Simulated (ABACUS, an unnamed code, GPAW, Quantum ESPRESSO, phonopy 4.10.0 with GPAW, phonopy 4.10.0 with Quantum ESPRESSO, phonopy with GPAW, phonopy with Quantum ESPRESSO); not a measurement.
## SrZrTe3 (Pm-3m): zone-centre modes from displaced atoms

Wanted: relaxed cell and Γ modes of SrZrTe3 (Pm-3m), from more than one program.

Main program and level: Quantum ESPRESSO 7.5; DFT LDA, scalar-relativistic, plane waves, JTH PAW pseudopotentials (first level).

This is a report of a sequence of runs, with most program output left out.

The structure was built from a prototype and need not be the compound's stable phase.

## 1. The structure

The structure is cubic, space group Pm-3m (No. 221). Conventional cell: a = 5.684 Å, b = 5.684 Å, c = 5.684 Å, α = 90.00°, β = 90.00°, γ = 90.00°. Sr has 12 Te at 4.02 Å nearest. Zr has 6 Te at 2.84 Å nearest. Nearest to Te lie 2 Zr at 2.84 Å and 4 Sr at 4.02 Å. Farther neighbours and most contacts between anions are not listed.

## 2. A first look

A cheap run with smearing and empty bands tells whether the crystal has a gap, which sets the smearing width and the k meshes later on.

This step: DFT LDA, scalar-relativistic, plane waves, PAW; PAW set soft_1 (unnamed code).

The input, input.yaml:

```yaml
crystal:
  lattice:
    - [5.6842, 0.0, 0.0]
    - [0.0, 5.6842, 0.0]
    - [0.0, 0.0, 5.6842]
  atoms:
    - { symbol: Sr, position: [0.0, 0.0, 0.0] }
    - { symbol: Zr, position: [0.5, 0.5, 0.5] }
    - { symbol: Te, position: [0.5, 0.5, 0.0] }
    - { symbol: Te, position: [0.5, 0.0, 0.5] }
    - { symbol: Te, position: [0.0, 0.5, 0.5] }
kpoints:
  mp_grid: { grid: [4, 4, 4] }
hamiltonian:
  xc: lda
  pseudopotentials: { kind: paw, paw: { folder: soft_1 }, xc_functional: pbe }
scf:
  occupations: { method: gaussian, width: 0.1 }
output:
  forces: true
  stress: true
  eigenvalues: true
```

Launch:

```sh
dft run input.yaml --threads 2 --pin off --max-ram 5120MiB --backend cpu --events-out ev --progress --plain --runs-dir out
```

Run time: 2.4 s. Hardware: 2 threads of Intel Xeon Platinum 8259CL at 2.50GHz (Skylake/Cascade Lake), shared host; peak memory 0.49 GiB.

Numbers from this step:

- pressure: -4.075 GPa
- volume per atom: 36.73 Å³
- gap on the k-mesh: 0 eV

No gap opens on this mesh, so smearing is kept; the start stands at -4.1 GPa.

## 3. The level's own cell, Quantum ESPRESSO LDA

A level has its own equilibrium cell, which is sought here; levels that aren't relaxed below take the first one's cell. Plane waves with JTH PAW potentials: the basis doesn't move with the atoms and converges with the cutoff.

This step: DFT LDA, scalar-relativistic, plane waves, JTH PAW pseudopotentials (Quantum ESPRESSO 7.5).

The input, relax.py:

```python
import os
import numpy as np
from ase.io import read, write
from ase.calculators.espresso import Espresso, EspressoProfile
from ase.constraints import FixSymmetry
from ase.optimize import BFGS
from ase.filters import FrechetCellFilter

def calculator(label):
    return Espresso(profile=EspressoProfile(command='mpirun -n 2 pw.x -nk 2', pseudo_dir=os.path.abspath('pseudo')), directory=label,
                    pseudopotentials={'Sr': 'Sr.upf', 'Zr': 'Zr.upf', 'Te': 'Te.upf'}, kpts=(6, 6, 6),
                    input_data=dict(ecutwfc=54.0, ecutrho=270.0, occupations='smearing', smearing='fd', degauss=0.00735, conv_thr=1e-10,
                                    mixing_beta=0.7, electron_maxstep=200, tprnfor=True, tstress=True))

atoms = read('POSCAR')
atoms.set_constraint(FixSymmetry(atoms, symprec=1e-3))
atoms.calc = calculator('relax')
opt = BFGS(FrechetCellFilter(atoms), trajectory='relax.traj')
if not opt.run(fmax=0.002, steps=80):
    raise RuntimeError('relaxation not converged')
print('cell', atoms.cell.cellpar().round(4), 'volume per atom', round(atoms.get_volume() / len(atoms), 4))
```

The input, POSCAR:

```
Sr Zr Te
 1.0000000000000000
     5.6841999999999997    0.0000000000000000    0.0000000000000000
     0.0000000000000000    5.6841999999999997    0.0000000000000000
     0.0000000000000000    0.0000000000000000    5.6841999999999997
 Sr  Zr  Te 
   1   1   3
Direct
  0.0000000000000000  0.0000000000000000  0.0000000000000000
  0.4999999999999999  0.4999999999999999  0.4999999999999999
  0.4999999999999999  0.4999999999999999  0.0000000000000000
  0.4999999999999999  0.0000000000000000  0.4999999999999999
  0.0000000000000000  0.4999999999999999  0.4999999999999999
```

Launch:

```sh
python relax.py
```

Step by step:

| step | energy less that of the first step (eV) | volume (Å³) |
| --- | --- | --- |
| 1 | 0.0000 | 183.66 |
| 2 | -0.0323 | 182.27 |
| 3 | -0.1983 | 166.70 |
| 4 | -0.2006 | 168.38 |
| 5 | -0.2007 | 168.23 |

| conventional cell, symmetrised | before | after | change |
| --- | --- | --- | --- |
| a (Å) | 5.684 | 5.520 | -2.9 % |
| b (Å) | 5.684 | 5.520 | -2.9 % |
| c (Å) | 5.684 | 5.520 | -2.9 % |
| volume (Å³/atom) | 36.73 | 33.65 | -8.4 % |

Final coordinates:

```
CELL_PARAMETERS angstrom
5.52037 0.00000 0.00000
0.00000 5.52037 0.00000
0.00000 0.00000 5.52037
ATOMIC_POSITIONS crystal
Sr 0.00000 0.00000 0.00000
Zr 0.50000 0.50000 0.50000
Te 0.50000 0.50000 0.00000
Te 0.50000 0.00000 0.50000
Te 0.00000 0.50000 0.50000
```

Worked out from the results:

* volume per atom: 33.65 Å³

The cutoff is raised for this step, since the stress converges more slowly than the forces and a low one would shrink the cell.

## 4. Displaced cells, Quantum ESPRESSO LDA (own cell)

At the zone centre all cells move alike, so single atoms of the unit cell are moved, by 0.01 Å along the few directions that symmetry leaves unlike.

The input, forces.py:

```python
import os
import numpy as np
from ase.io import read, write
from ase.calculators.espresso import Espresso, EspressoProfile
from glob import glob

def calculator(label):
    return Espresso(profile=EspressoProfile(command='mpirun -n 2 pw.x -nk 2', pseudo_dir=os.path.abspath('pseudo')), directory=label,
                    pseudopotentials={'Sr': 'Sr.upf', 'Zr': 'Zr.upf', 'Te': 'Te.upf'}, kpts=(6, 6, 6),
                    input_data=dict(ecutwfc=40.0, ecutrho=200.0, occupations='smearing', smearing='fd', degauss=0.00735, conv_thr=1e-10,
                                    mixing_beta=0.7, electron_maxstep=200, tprnfor=True, tstress=False))

forces = []
for name in sorted(glob('POSCAR-*')):
    atoms = read(name, format='vasp')
    atoms.calc = calculator(name.replace('POSCAR', 'disp'))
    forces.append(atoms.get_forces())
    print(name, 'energy', round(atoms.get_potential_energy(), 6), 'eV  largest force', round(float(abs(forces[-1]).max()), 5), 'eV/A', flush=True)
np.save('forces.npy', np.array(forces))
```

The input, POSCAR:

```
Sr Zr Te
 1.0000000000000000
     5.5203716000000007    0.0000000000000000    0.0000000000000000
     0.0000000000000000    5.5203716000000007    0.0000000000000000
     0.0000000000000000    0.0000000000000000    5.5203716000000007
 Sr  Zr  Te 
   1   1   3
Direct
  0.0000000000000000  0.0000000000000000  0.0000000000000000
  0.5000000000000000  0.5000000000000000  0.5000000000000000
  0.5000000000000000  0.5000000000000000  0.0000000000000000
  0.5000000000000000  0.0000000000000000  0.5000000000000000
  0.0000000000000000  0.5000000000000000  0.5000000000000000
```

The input, displace.py:

```python
import phonopy
from phonopy.interface.calculator import read_crystal_structure, write_supercells_with_displacements

cell, info = read_crystal_structure('POSCAR', interface_mode='vasp')
ph = phonopy.Phonopy(cell, supercell_matrix=[1, 1, 1], primitive_matrix='P')
ph.generate_displacements(distance=0.01)
write_supercells_with_displacements('vasp', ph.supercell, ph.supercells_with_displacements)
ph.save('phonopy_disp.yaml')
print(len(ph.supercells_with_displacements), 'displaced supercells of', len(ph.supercell), 'atoms')
```

Launch:

```sh
python displace.py
python forces.py
```

The largest force components lie between 0.010 and 0.094 eV/Å. The forces are taken at 40 Ry, well under the cutoff of the relaxation, so they carry a larger basis error.

## 5. Force constants by phonopy, Quantum ESPRESSO LDA (own cell)

Forces over shifts give the constants, symmetry fills in the rest, and the drift of the forces is removed so that the acoustic modes vanish at Γ.

The input, phonons.py:

```python
import numpy as np
import phonopy

ph = phonopy.load('phonopy_disp.yaml', produce_fc=False, is_nac=False)
f = np.load('forces.npy')
ph.forces = f - f.mean(axis=1, keepdims=True)
ph.produce_force_constants()
ph.symmetrize_force_constants()
ph.run_qpoints([[0, 0, 0]])
print('THz', np.round(ph.qpoints.frequencies[0], 3))
ph.set_irreps([0, 0, 0], degeneracy_tolerance=0.05)
ph.show_irreps()
```

Launch:

```sh
python phonons.py
```

Worked out from the results:

```yaml
highest_optical_zone_centre_mode_no_lo_to_term: 222.2 cm⁻¹
lowest_optical_zone_centre_mode: -62.49 cm⁻¹
```

No LO-TO term; unit eigenvectors of the mass-weighted matrix. The modes at Γ (shares of kinetic energy by element, %) (negative means imaginary):

| mode | frequency (cm⁻¹) | symmetry | Sr % | Zr % | Te % |
| --- | --- | --- | --- | --- | --- |
| 1 | -62.5 | T1u | 84 | 1 | 15 |
| 2 | -62.5 | T1u | 84 | 1 | 15 |
| 3 | -62.5 | T1u | 84 | 1 | 15 |
| 4 | -43.8 | T2u | 0 | 0 | 100 |
| 5 | -43.8 | T2u | 0 | 0 | 100 |
| 6 | -43.8 | T2u | 0 | 0 | 100 |
| 7 | 0.0 | T1u | 16 | 16 | 68 |
| 8 | 0.0 | T1u | 16 | 16 | 68 |
| 9 | 0.0 | T1u | 16 | 16 | 68 |
| 10 | 29.7 | T1u | 1 | 42 | 57 |
| 11 | 29.7 | T1u | 1 | 42 | 57 |
| 12 | 29.7 | T1u | 1 | 42 | 57 |
| 13 | 222.2 | T1u | 0 | 40 | 60 |
| 14 | 222.2 | T1u | 0 | 40 | 60 |
| 15 | 222.2 | T1u | 0 | 40 | 60 |

Displacements in mode 1 (-62.5 cm⁻¹), the largest set to 1:
```
Sr1  1.00 -0.12  0.05
Zr2 -0.13  0.02 -0.01
Te3 -0.23  0.03 -0.01
Te4 -0.23  0.02 -0.01
Te5 -0.14  0.03 -0.01
```

Displacements in mode 13 (222.2 cm⁻¹), the largest set to 1:
```
Sr1 -0.02  0.00  0.00
Zr2 -0.99  0.00  0.00
Te3 -0.14  0.00  0.00
Te4 -0.14  0.00  0.00
Te5  1.00  0.00  0.00
```

The lowest optical mode at Γ is imaginary, 62i cm⁻¹.

## 6. The level's own cell, GPAW LDA

A level has its own equilibrium cell, which is sought here; levels that aren't relaxed below take the first one's cell. Plane waves don't move with the atoms and converge with the cutoff; the PAW setups add fixed atomic parts.

This step: DFT LDA, scalar-relativistic, plane waves, GPAW PAW setups (GPAW 26.7.0).

The input, relax.py:

```python
import os
import numpy as np
from ase.io import read, write
from gpaw import GPAW, PW, FermiDirac
from ase.constraints import FixSymmetry
from ase.optimize import BFGS
from ase.filters import FrechetCellFilter

def calculator(label):
    return GPAW(mode=PW(650), xc='LDA', kpts={'size': (6, 6, 6), 'gamma': True}, occupations=FermiDirac(0.1),
                convergence={'forces': 1e-4, 'density': 1e-7}, maxiter=200, txt=label + '.txt')

atoms = read('POSCAR')
atoms.set_constraint(FixSymmetry(atoms, symprec=1e-3))
atoms.calc = calculator('relax')
opt = BFGS(FrechetCellFilter(atoms), trajectory='relax.traj')
if not opt.run(fmax=0.002, steps=80):
    raise RuntimeError('relaxation not converged')
print('cell', atoms.cell.cellpar().round(4), 'volume per atom', round(atoms.get_volume() / len(atoms), 4))
```

POSCAR is that of step 4.

Launch:

```sh
mpirun -n 2 gpaw python relax.py
```

The steps of the relaxation:

| step | energy less that of the first step (eV) | volume (Å³) |
| --- | --- | --- |
| 1 | 0.0000 | 168.23 |
| 2 | -0.0002 | 168.14 |
| 3 | -0.0009 | 167.23 |

| conventional cell, symmetrised | before | after | change |
| --- | --- | --- | --- |
| a (Å) | 5.520 | 5.509 | -0.2 % |
| b (Å) | 5.520 | 5.509 | -0.2 % |
| c (Å) | 5.520 | 5.509 | -0.2 % |
| volume (Å³/atom) | 33.65 | 33.45 | -0.6 % |

Final coordinates:

```
Sr Zr Te
1.0
     5.50939    0.00000    0.00000
     0.00000    5.50939    0.00000
     0.00000    0.00000    5.50939
Sr Zr Te
1 1 3
Direct
  0.00000 0.00000 0.00000
  0.50000 0.50000 0.50000
  0.50000 0.50000 0.00000
  0.50000 0.00000 0.50000
  0.00000 0.50000 0.50000
```

Worked out from the results:

```
volume per atom : 33.45 Å³
```

Its volume is 0.6 % below that of the first level. The cutoff is raised for this step, since the stress converges more slowly than the forces and a low one would shrink the cell.

## 7. Forces on displaced atoms, GPAW LDA (own cell)

The input, forces.py:

```python
import os
import numpy as np
from ase.io import read, write
from gpaw import GPAW, PW, FermiDirac
from glob import glob
from ase.parallel import parprint, world

def calculator(label):
    return GPAW(mode=PW(500), xc='LDA', kpts={'size': (6, 6, 6), 'gamma': True}, occupations=FermiDirac(0.1),
                convergence={'forces': 1e-4, 'density': 1e-7}, maxiter=200, txt=label + '.txt')

forces = []
for name in sorted(glob('POSCAR-*')):
    atoms = read(name, format='vasp')
    atoms.calc = calculator(name.replace('POSCAR', 'disp'))
    forces.append(atoms.get_forces())
    parprint(name, 'energy', round(atoms.get_potential_energy(), 6), 'eV  largest force', round(float(abs(forces[-1]).max()), 5), 'eV/A', flush=True)
if world.rank == 0:
    np.save('forces.npy', np.array(forces))
```

The input, POSCAR:

```
Sr Zr Te
 1.0000000000000000
     5.5093880999999989    0.0000000000000000    0.0000000000000000
     0.0000000000000000    5.5093880999999989    0.0000000000000000
     0.0000000000000000    0.0000000000000000    5.5093880999999989
 Sr  Zr  Te 
   1   1   3
Direct
  0.0000000000000000  0.0000000000000000  0.0000000000000000
  0.5000000000000000  0.5000000000000000  0.5000000000000000
  0.5000000000000000  0.5000000000000000  0.0000000000000000
  0.5000000000000000  0.0000000000000000  0.5000000000000000
  0.0000000000000000  0.5000000000000000  0.5000000000000000
```

displace.py is that of step 4.

Launch:

```sh
python displace.py
mpirun -n 2 gpaw python forces.py
```

Numbers from this step:

```
net force left over, by displaced cell : 0, 0, 0 eV/Å
```

The largest force components lie between 0.010 and 0.093 eV/Å.

## 8. Force constants by phonopy, GPAW LDA (own cell)

phonons.py is that of step 5.

Launch:

```sh
python phonons.py
```

Worked out from the results:

| Item | Value |
| --- | --- |
| highest optical zone-centre mode (no LO-TO term) | 219.0 cm⁻¹ |
| lowest optical zone-centre mode | -61.02 cm⁻¹ |

No LO-TO term; unit eigenvectors of the mass-weighted matrix. The modes at Γ (shares of kinetic energy by element, %) (negative means imaginary):

| mode | frequency (cm⁻¹) | symmetry | Sr % | Zr % | Te % |
| --- | --- | --- | --- | --- | --- |
| 1 | -61.0 | T1u | 84 | 2 | 15 |
| 2 | -61.0 | T1u | 84 | 2 | 15 |
| 3 | -61.0 | T1u | 84 | 2 | 15 |
| 4 | -43.6 | T2u | 0 | 0 | 100 |
| 5 | -43.6 | T2u | 0 | 0 | 100 |
| 6 | -43.6 | T2u | 0 | 0 | 100 |
| 7 | 0.0 | T1u | 16 | 16 | 68 |
| 8 | 0.0 | T1u | 16 | 16 | 68 |
| 9 | 0.0 | T1u | 16 | 16 | 68 |
| 10 | 26.6 | T1u | 1 | 43 | 57 |
| 11 | 26.6 | T1u | 1 | 43 | 57 |
| 12 | 26.6 | T1u | 1 | 43 | 57 |
| 13 | 219.0 | T1u | 0 | 39 | 61 |
| 14 | 219.0 | T1u | 0 | 39 | 61 |
| 15 | 219.0 | T1u | 0 | 39 | 61 |

The highest optical mode goes from 222 cm⁻¹ in the first level to 219 cm⁻¹, in a cell 0.6 % smaller.

## 9. The two compared: Quantum ESPRESSO LDA JTH PAW 40 (own cell) and GPAW LDA 500 (own cell)

Both runs label their modes, so like is set beside like.

Worked out from the results:

```
root-mean-square difference : 2.33 cm⁻¹
largest difference          : 3.19 cm⁻¹
```

(Continued in part 2 of 2.)

[Host names and launcher messages were left out of these logs when they were recorded.]

[Logs are printed without paths, hosts, clocks, repeated set-up lines and the standing remarks that a program may print on its own settings, such as how far it seeks lower states.]

[Hosts, paths, dates, database ids (printed as entryN), source tags and the programs' standing remarks are cut or masked in the printed files.]
